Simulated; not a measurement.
## Simulated STM of Pb(331)

Aim: Tersoff-Hamann images and vacuum spectra of Pb(331).

Method: plane-wave DFT, PBEsol, built-in PAW, in the first sound run; inputs show where later runs differ.

Most raw output is cut from this account.

## (1) Starting point

The cell holds 8 atoms: 8 Pb. Its edges and angles: a = 3.500 Å, b = 7.827 Å, c = 24.949 Å, α = 90.0°, β = 90.0°, γ = 102.9°. Vacuum lies along c.

## (2) Relaxing the slab

The structure is relaxed first, because levels and dipoles at a surface follow the positions of the outer atoms.

The input, input.yaml:

```yaml
crystal:
  lattice:
    - [3.50017857, 0.0, 0.0]
    - [-1.75008928, 7.62846233, 0.0]
    - [0.0, 0.0, 24.9492551786]
  atoms:
    - { symbol: Pb, position: [0.05263158, 0.10526316, 0.3406915332] }
    - { symbol: Pb, position: [0.73684211, 0.47368421, 0.386208238] }
    - { symbol: Pb, position: [0.42105263, 0.84210526, 0.4317249428] }
    - { symbol: Pb, position: [0.10526316, 0.21052632, 0.4772416476] }
    - { symbol: Pb, position: [0.78947368, 0.57894737, 0.5227583524] }
    - { symbol: Pb, position: [0.47368421, 0.94736842, 0.5682750572] }
    - { symbol: Pb, position: [0.15789474, 0.31578947, 0.613791762] }
    - { symbol: Pb, position: [0.84210526, 0.68421053, 0.6593084668] }
kpoints:
  mp_grid: { grid: [8, 4, 1] }
hamiltonian:
  xc: pbesol
scf:
  occupations: { method: fermi_dirac, width: 0.1 }
  convergence: { dr2_threshold: 1.0e-08 }
efield:
  axis: 3
  dipole_correction: true
  ramp_position: 0.97
  ramp_width: 0.06
relax:
  f_tol: 0.015
  max_steps: 90
  constraints: [{ sites: [0, 1] }]
output:
  write_potential: true
  write_density: true
  volumetric_format: npy
```

Started as:

```
dft run input.yaml --threads 4 --pin off --max-ram 12288MiB --backend cpu --events-out ev --progress --plain --runs-dir out
```

Run time: 1.8 min. Hardware: 4 threads of Arm Neoverse V1, shared host; peak memory 1.5 GiB; 7.1 min of CPU time.

Step by step:

```tsv
step	energy less that of the first step (eV)	largest force component (eV/Å)
1	0.0000	0.4860
2	-0.1136	0.1794
3	-0.1478	0.0587
4	-0.1289	0.1565
5	-0.1504	0.0088
```

Relaxation step 4 was tried and not accepted.

The atoms that moved most (Å):

```tsv
atom	dx	dy	dz	length
Pb8	0.028	-0.077	-0.374	0.383
Pb7	0.008	0.094	-0.305	0.319
Pb3	-0.005	0.048	-0.202	0.207
Pb5	0.002	0.052	-0.195	0.202
Pb4	0.006	-0.007	-0.155	0.156
Pb6	0.020	-0.001	-0.124	0.126
```

Numbers from this step:

```
energy at zero smearing   : -94038.1409 eV
work function, upper face : 3.876 eV
dipole along the normal   : -0.001192 e·Å
```

The relaxation took 5 steps and lowered the energy by 0.15 eV; the largest force on the free atoms ends at 0.0088 eV/Å.

The work function of the upper face is 3.88 eV.

## (3) Band densities for the images

This step: plane-wave DFT, PBEsol, built-in PAW; Tersoff-Hamann images.

In the Tersoff-Hamann model the current follows the density of the states between the Fermi level and the bias, at the tip's place. That density is a faint tail, so the mesh is dense, empty bands are added and converged tightly, and narrow windows give the spectrum.

The input, input.yaml:

```yaml
crystal:
  lattice:
    - [3.50017857, -1.1e-09, 0.0]
    - [-1.7500892825, 7.6284623306, 0.0]
    - [0.0, 0.0, 24.9492551786]
  atoms:
    - { symbol: Pb, position: [0.05263158, 0.10526316, 0.3406915332] }
    - { symbol: Pb, position: [0.736842105, 0.47368421, 0.386208238] }
    - { symbol: Pb, position: [0.4228816093, 0.8483944193, 0.4236472134] }
    - { symbol: Pb, position: [0.1066328675, 0.20965772, 0.4710092463] }
    - { symbol: Pb, position: [0.793379352, 0.5858190386, 0.5149592457] }
    - { symbol: Pb, position: [0.4792485415, 0.9472686645, 0.5632947081] }
    - { symbol: Pb, position: [0.166243011, 0.328092416, 0.6015640678] }
    - { symbol: Pb, position: [0.8449438161, 0.6741521683, 0.6443263981] }
kpoints:
  mp_grid: { grid: [18, 8, 1] }
hamiltonian:
  xc: pbesol
scf:
  occupations: { method: fermi_dirac, width: 0.05 }
  convergence: { dr2_threshold: 1.0e-09 }
  n_extra_bands: 18
efield:
  axis: 3
  dipole_correction: true
  ramp_position: 0.97
  ramp_width: 0.06
output:
  band_densities:
    - { e_range: [-0.3, 0] }
    - { e_range: [-1.0, 0] }
    - { e_range: [-2.0, 0] }
    - { e_range: [0, 0.3] }
    - { e_range: [0, 1.0] }
    - { e_range: [0, 2.0] }
    - { e_range: [-2.0, -1.8] }
    - { e_range: [-1.8, -1.6] }
    - { e_range: [-1.6, -1.4] }
    - { e_range: [-1.4, -1.2] }
    - { e_range: [-1.2, -1.0] }
    - { e_range: [-1.0, -0.8] }
    - { e_range: [-0.8, -0.6] }
    - { e_range: [-0.6, -0.4] }
    - { e_range: [-0.4, -0.2] }
    - { e_range: [-0.2, 0.0] }
    - { e_range: [0.0, 0.2] }
    - { e_range: [0.2, 0.4] }
    - { e_range: [0.4, 0.6] }
    - { e_range: [0.6, 0.8] }
    - { e_range: [0.8, 1.0] }
    - { e_range: [1.0, 1.2] }
    - { e_range: [1.2, 1.4] }
    - { e_range: [1.4, 1.6] }
    - { e_range: [1.6, 1.8] }
    - { e_range: [1.8, 2.0] }
  band_residual_tolerance: 0.0001
  dos: { projected: true, e_range: [-5, 4] }
  write_potential: true
  write_density: true
  volumetric_format: npy
```

Elapsed: 2.9 min, on 4 threads; peak memory 3.8 GiB.

This step gave:

```yaml
energy_at_zero_smearing: -94038.1050 eV
work_function_upper_face: 3.886 eV
dipole_along_the_normal: -0.001668 e·Å
decay_constant_at_minus_0p3_v: 1.075 Å⁻¹
decay_constant_at_minus_1_v: 1.104 Å⁻¹
decay_constant_at_minus_2_v: 1.133 Å⁻¹
decay_constant_at_plus_0p3_v: 1.078 Å⁻¹
decay_constant_at_plus_1_v: 0.9682 Å⁻¹
decay_constant_at_plus_2_v: 0.8546 Å⁻¹
```

Tip height over the top atom over a1 and a2. Constant current at the density 1.272e-04 e/Å^3, sample bias +1 V.

Values in Å, 12 rows by 16 columns, each cell a mean:
```
3.38 3.37 3.36 3.34 3.32 3.30 3.28 3.27 3.27 3.28 3.30 3.32 3.34 3.36 3.37 3.38
3.65 3.64 3.62 3.60 3.58 3.56 3.55 3.54 3.55 3.56 3.59 3.61 3.63 3.64 3.65 3.66
3.81 3.80 3.78 3.76 3.74 3.72 3.72 3.72 3.73 3.75 3.77 3.79 3.81 3.82 3.82 3.82
3.87 3.85 3.83 3.81 3.79 3.78 3.78 3.79 3.81 3.83 3.85 3.87 3.88 3.89 3.89 3.88
3.81 3.80 3.77 3.76 3.75 3.74 3.75 3.76 3.78 3.80 3.82 3.84 3.85 3.85 3.84 3.83
3.66 3.65 3.63 3.61 3.61 3.61 3.62 3.64 3.66 3.68 3.69 3.70 3.71 3.71 3.70 3.68
3.44 3.43 3.41 3.41 3.41 3.41 3.43 3.44 3.46 3.47 3.48 3.49 3.49 3.48 3.47 3.46
3.20 3.19 3.19 3.19 3.19 3.20 3.20 3.21 3.22 3.22 3.22 3.22 3.22 3.22 3.21 3.21
2.99 2.99 2.99 2.99 2.99 2.98 2.98 2.97 2.97 2.97 2.97 2.97 2.97 2.97 2.98 2.98
2.84 2.85 2.85 2.84 2.83 2.83 2.81 2.80 2.79 2.79 2.79 2.79 2.80 2.81 2.83 2.84
2.82 2.82 2.82 2.81 2.80 2.78 2.77 2.75 2.74 2.74 2.75 2.76 2.77 2.79 2.80 2.81
3.03 3.03 3.02 3.01 2.98 2.97 2.95 2.93 2.93 2.93 2.94 2.96 2.98 3.00 3.02 3.03
```
Columns: a1 from 0 to 0.958; rows upwards: a2 from 0 to 0.963.

Tip height over the top atom over a1 and a2. Constant current at the density 5.090e-04 e/Å^3, sample bias +2 V.

Values in Å, 12 rows by 16 columns, each cell a mean:
```
3.46 3.45 3.43 3.41 3.39 3.37 3.35 3.34 3.34 3.35 3.37 3.39 3.42 3.44 3.45 3.46
3.72 3.71 3.69 3.67 3.65 3.63 3.62 3.61 3.62 3.64 3.66 3.68 3.70 3.72 3.73 3.73
3.87 3.86 3.83 3.81 3.79 3.78 3.77 3.78 3.79 3.81 3.83 3.85 3.87 3.88 3.88 3.88
3.91 3.89 3.86 3.84 3.82 3.82 3.82 3.83 3.85 3.86 3.89 3.91 3.92 3.93 3.93 3.92
3.82 3.80 3.78 3.76 3.74 3.74 3.75 3.76 3.79 3.81 3.83 3.85 3.86 3.86 3.85 3.84
3.63 3.61 3.59 3.57 3.56 3.57 3.58 3.60 3.63 3.65 3.67 3.68 3.69 3.68 3.67 3.66
3.36 3.35 3.33 3.32 3.32 3.33 3.35 3.36 3.38 3.40 3.41 3.42 3.42 3.42 3.40 3.39
3.10 3.09 3.09 3.09 3.09 3.09 3.10 3.10 3.11 3.12 3.12 3.12 3.12 3.12 3.11 3.11
2.91 2.92 2.92 2.92 2.91 2.90 2.89 2.88 2.87 2.86 2.86 2.87 2.87 2.88 2.89 2.90
2.81 2.81 2.81 2.80 2.79 2.77 2.75 2.73 2.72 2.71 2.71 2.72 2.74 2.76 2.78 2.79
2.83 2.83 2.82 2.81 2.79 2.77 2.74 2.73 2.71 2.71 2.72 2.73 2.76 2.78 2.80 2.82
3.08 3.08 3.07 3.05 3.03 3.01 2.98 2.97 2.96 2.96 2.98 3.00 3.03 3.05 3.07 3.08
```
Columns: a1 from 0 to 0.958; rows upwards: a2 from 0 to 0.963.

Tip height over the top atom over a1 and a2. Constant current at the density 4.222e-05 e/Å^3, sample bias -0.3 V.

Ten even steps from '_' (2.38 Å) to '@' (3.94 Å):
```
================================================
********++++++++++++++++++++++++++++++++********
############**********************##############
%%%%%%%%%%########################%%%%%%%%%%%%%%
%%%%%%%%%%%%%%%%%%%%%%%%%%%%%%%%%%%%%%%%%%%%%%%%
@@@@@@@@@@@@@@@@@@@@@@@@@@@@@@@@@@@@@@@@@@@@@@@@
@@@@@@@@@@@@@@@@@@@@@@@@@@@@@@@@@@@@@@@@@@@@@@@@
@@@@@@@@@@@@@@@@@@@@@@@@@@@@@@@@@@@@@@@@@@@@@@@@
@@@@@@@@@@@@@@@@@@@@@@@@@@@@@@@@@@@@@@@@@@@@@@@@
@@@@@@@@@@@@@@@@@@@@@@@@@@@@@@@@@@@@@@@@@@@@@@@@
@@@@@@@@@@@@@@@@@@@@@@@@@@@@@@@@@@@@@@@@@@@@@@@@
%%%%%%%%%%%%%%%%%%%%%%%%%%%%%%@@@@@@@@@@@@@@@@@@
%%%%%%%%%%%%%%%%%%%%%%%%%%%%%%%%%%%%%%%%%%%%%%%%
################################################
************************************************
++++++++++==++++++++++++++++++++++++++++++++++++
--------------------============================
::::::::::::::::::::::::------------------::::::
::::::::::::::::::::::::::::::::::::::::::::::::
................................................
................................................
________________________________________________
________________________________________________
________________________________________________
________________________________________________
....................______________..............
----::::::::::::::::::::::::::::::::::::::::::--
```
Columns: a1 from 0 to 0.958; rows upwards: a2 from 0 to 0.963.

Tip height over the top atom over a1 and a2. Constant current at the density 8.683e-05 e/Å^3, sample bias -1 V.

Values in Å, 12 rows by 16 columns, each cell a mean:
```
3.23 3.23 3.22 3.20 3.18 3.17 3.15 3.15 3.15 3.15 3.17 3.18 3.20 3.22 3.23 3.23
3.56 3.55 3.54 3.52 3.50 3.49 3.48 3.48 3.49 3.50 3.51 3.53 3.54 3.55 3.56 3.56
3.77 3.76 3.74 3.73 3.71 3.70 3.70 3.70 3.71 3.72 3.74 3.75 3.76 3.77 3.78 3.77
3.86 3.85 3.83 3.82 3.81 3.80 3.80 3.81 3.82 3.83 3.85 3.86 3.87 3.87 3.87 3.87
3.84 3.83 3.81 3.80 3.79 3.79 3.79 3.80 3.82 3.83 3.85 3.85 3.86 3.86 3.86 3.85
3.72 3.70 3.69 3.68 3.68 3.68 3.69 3.70 3.71 3.73 3.74 3.75 3.75 3.75 3.74 3.73
3.50 3.49 3.48 3.48 3.48 3.48 3.49 3.50 3.52 3.53 3.54 3.54 3.54 3.54 3.53 3.52
3.24 3.23 3.23 3.23 3.23 3.23 3.24 3.25 3.26 3.27 3.27 3.27 3.27 3.26 3.26 3.25
2.98 2.97 2.97 2.97 2.97 2.98 2.98 2.98 2.98 2.98 2.98 2.98 2.98 2.98 2.98 2.98
2.78 2.78 2.78 2.78 2.77 2.77 2.76 2.76 2.76 2.75 2.75 2.76 2.76 2.76 2.77 2.77
2.68 2.68 2.68 2.67 2.66 2.66 2.65 2.64 2.64 2.63 2.64 2.64 2.65 2.66 2.67 2.67
2.84 2.84 2.83 2.82 2.81 2.79 2.78 2.77 2.77 2.77 2.78 2.79 2.80 2.82 2.83 2.84
```
Columns: a1 from 0 to 0.958; rows upwards: a2 from 0 to 0.963.

Density over a1 and a2. Constant height 3.5 Å over the top atom, sample bias -0.3 V.

Values in units of 1e-4 e/Å³, 12 rows by 16 columns, each cell a mean:
```
0.3 0.3 0.3 0.3 0.3 0.3 0.3 0.2 0.2 0.3 0.3 0.3 0.3 0.3 0.3 0.3
0.6 0.6 0.5 0.5 0.5 0.5 0.5 0.5 0.5 0.5 0.5 0.5 0.6 0.6 0.6 0.6
0.9 0.9 0.9 0.8 0.8 0.8 0.8 0.8 0.8 0.8 0.9 0.9 0.9 0.9 0.9 0.9
1.1 1.1 1.0 1.0 1.0 1.0 1.0 1.0 1.0 1.0 1.1 1.1 1.1 1.2 1.2 1.1
1.0 0.9 0.9 0.9 0.9 0.9 0.9 0.9 0.9 0.9 1.0 1.0 1.0 1.0 1.0 1.0
0.6 0.6 0.6 0.6 0.6 0.6 0.6 0.6 0.6 0.6 0.7 0.7 0.7 0.7 0.7 0.7
0.3 0.3 0.3 0.3 0.3 0.3 0.3 0.3 0.3 0.3 0.3 0.4 0.4 0.3 0.3 0.3
0.1 0.1 0.1 0.1 0.1 0.1 0.2 0.2 0.2 0.2 0.2 0.2 0.2 0.2 0.2 0.2
0.1 0.1 0.1 0.1 0.1 0.1 0.1 0.1 0.1 0.1 0.1 0.1 0.1 0.1 0.1 0.1
0.1 0.1 0.1 0.1 0.1 0.1 0.1 0.1 0.1 0.1 0.1 0.1 0.1 0.1 0.1 0.1
0.1 0.1 0.1 0.1 0.1 0.1 0.1 0.1 0.1 0.1 0.1 0.1 0.1 0.1 0.1 0.1
0.1 0.1 0.1 0.1 0.1 0.1 0.1 0.1 0.1 0.1 0.1 0.1 0.1 0.1 0.1 0.1
```
Columns: a1 from 0 to 0.958; rows upwards: a2 from 0 to 0.963.

Table of local density of states 4 A over the top atom by energy, zero at the Fermi level; values in e/(Å³ eV):

```tsv
energy (eV)	mean over the cell	over Pb (atom 8)
-1.90	4.1e-6	1.1e-5
-1.70	4.4e-6	1.2e-5
-1.50	8.5e-6	2.1e-5
-1.30	6.1e-6	1.7e-5
-1.10	1.0e-5	2.2e-5
-0.90	1.3e-5	2.5e-5
-0.70	2.9e-5	5.5e-5
-0.50	2.0e-5	4.0e-5
-0.30	2.6e-5	5.7e-5
-0.10	5.8e-5	1.5e-4
0.10	2.9e-5	7.3e-5
0.30	2.9e-5	6.6e-5
0.50	3.3e-5	6.4e-5
0.70	3.3e-5	6.1e-5
0.90	1.2e-4	2.4e-4
1.10	6.3e-5	1.4e-4
1.30	8.6e-5	1.9e-4
1.50	2.0e-4	3.9e-4
1.70	1.9e-4	3.6e-4
1.90	3.1e-4	6.5e-4
```

States from -1 to 0 eV. The planar mean of the window's density by height over the top atom:

```tsv
height over the top atom (Å)	planar mean of the window's density (e/Å³)
1.50	0.00525
1.75	0.00336
2.00	0.00208
2.25	0.00125
2.50	7.4e-4
2.75	4.4e-4
3.00	2.6e-4
3.25	1.5e-4
3.50	8.7e-5
3.75	5.0e-5
4.00	2.9e-5
4.25	1.7e-5
4.50	9.5e-6
4.75	5.4e-6
5.00	3.1e-6
5.25	1.8e-6
5.50	1.0e-6
5.75	5.7e-7
6.00	3.3e-7
6.25	1.8e-7
6.50	1.1e-7
6.75	6.0e-8
7.00	3.4e-8
```

Projected DOS per atom over height of the atomic layer and energy from the Fermi level. Layers: Pb Pb Pb Pb Pb Pb Pb Pb from below.

Ten even steps from '_' (0.00 states/eV) to '@' (1.10 states/eV), each cell a mean:
```
--==++====++==--
++****++++**++++
%%**##****##**%%
####**##########
****++++++**++**
@@%%++####**%%@@
##**++====++****
##**++====******
++++--------====
##==--------==##
**++========++**
**====----====++
++++========++++
****++++++******
++****####****++
++**########**++
--==++==++++==--
..::::----::::..
____........____
________________
________________
________________
```
Columns: height of the atomic layer (Å) from 8.5 to 16.1 (not evenly spaced); rows upwards: energy from the Fermi level (eV) from -4.97 to 3.92.

Band density in the cb plane at fractional x = 0.793, with atoms of Pb within 0.2 Å of it.

Ten steps, logarithmic in the rise over the least value, from '0' (0.00 × 1e-2 Å⁻³) to '9' (1.97 × 1e-2 Å⁻³), each cell a mean:
```
01234567777888776665566777766543322111000000
01123456667777776665556677776654443321100000
00112344555667766665555667777766655432100000
00011233344556666665555667888877776543210000
00001122344555566666666667899877887653210000
00001123345555555567777777898787798764210000
00001123456666665567877777898899899764311000
00001134567777766677777777887789899764310000
00001235678877777677777766787656898754210000
00001235688777788767777666677777887643210000
00001235688799888766666666667777766532100000
00001235677688789865667776666776654321100000
00011235677656798875566777666766543221000000
00112345667777888776556677666776543210000000
00123455667777777777655666667776543210000000
01234566777776667777665566667776543110000000
01235678888776666777765566677766532110000000
01245688888887666777765566677665432100000000
11345789888888766777766667776654322100000000
11345789888888776666666777776544321100000000
01245678888888876666666777766543221100000000
```
Columns run along c (16.0 Å, from fractional 0.20 to 0.84 of the cell), rows up along b (7.8 Å). Atoms in or near the plane, at fractional coordinates: Pb at (0.39, 0.47), Pb at (0.51, 0.59), Pb at (0.64, 0.67).

Band density in the cb plane at fractional x = 0.793, with atoms of Pb within 0.2 Å of it.

Ten steps, logarithmic in the rise over the least value, from '0' (0.000 Å⁻³) to '9' (0.054 Å⁻³), each cell a mean:
```
01124567888888877766667888777665433210000000
00123456778888777766667777777776554321000000
00112345667777777766566777788887765432100000
00011234556677777766666667888988876532100000
00001223455666677666677777889888887643210000
00001123455666666667888777888788788653210000
00001123456777766678888878887899788754210000
00001134567888776678877877887799898754210000
00001234678888887788867777788777898653210000
00001235688788788788877777788889987643210000
00011245788799888878777777778888876542100000
00012345678788788877777776777787765432100000
00012345677777888876666677777777654321000000
00112456677778888776666667777776654321000000
00123456777777777777666667777776543210000000
01134567788777777777766667777776543210000000
01234678888877767788776667777776532110000000
01235678888887767788776667777765432100000000
01235678877887777778776777776655432100000000
01235678877888777777767787776654322100000000
01234678888888877666667888776654432110000000
```
Columns run along c (16.0 Å, from fractional 0.20 to 0.84 of the cell), rows up along b (7.8 Å). Atoms in or near the plane, at fractional coordinates: Pb at (0.39, 0.47), Pb at (0.51, 0.59), Pb at (0.64, 0.67).

Band density in the cb plane at fractional x = 0.793, with atoms of Pb within 0.2 Å of it.

Ten steps, logarithmic in the rise over the least value, from '0' (0.00 × 1e-2 Å⁻³) to '9' (9.12 × 1e-2 Å⁻³), each cell a mean:
```
00124567888888887777778888887765433210000000
00123456778888888777777888888776654321000000
00012345667788888777677788888887765431100000
00011234556777888777777778888898876532100000
00001123456677777777777778888888987643100000
00000123456677777778888888888788898653210000
00000123456788777788888888887899798753210000
00000124567888887788888888887799898753210000
00001234678988888889888888888777898643210000
00001235689888788899888788888888887542100000
00001235788899888888887788888888876432100000
00011245788789788888888777888887765421100000
00012345688877788887777777788877654321000000
00012345678888888877776777888876543211000000
00123456778888888888776677888876543210000000
00123567788887778888877677888876542110000000
01134578888887777888877677888776432100000000
01234678988887777888887777787765432100000000
01235688988888777888877778877665421100000000
01235678988888877788777888887654321100000000
01234678998888877777778888887655432110000000
```
Columns run along c (16.0 Å, from fractional 0.20 to 0.84 of the cell), rows up along b (7.8 Å). Atoms in or near the plane, at fractional coordinates: Pb at (0.39, 0.47), Pb at (0.51, 0.59), Pb at (0.64, 0.67).

By hand: a state at energy E under a flat barrier decays with κ = 0.512 √(barrier in eV) Å⁻¹. For the window at +0.3 V the mean barrier is 3.89 − (+0.15) = 3.74 eV, so κ = 0.99 Å⁻¹ for states at the zone centre; the fit gives 1.08 Å⁻¹. It is larger, as for states with momentum along the surface, which decay faster.

Over the biases and setpoints the corrugation runs from 1.2 to 1.6 Å.

(Part 1 of 2 ends here.)

[Logs are printed without paths, hosts, clocks, repeated set-up lines and the standing remarks that a program may print on its own settings, such as how far it seeks lower states.]

[Hosts, paths, dates, database ids (printed as entryN), source tags and the programs' standing remarks are cut or masked in the printed files.]
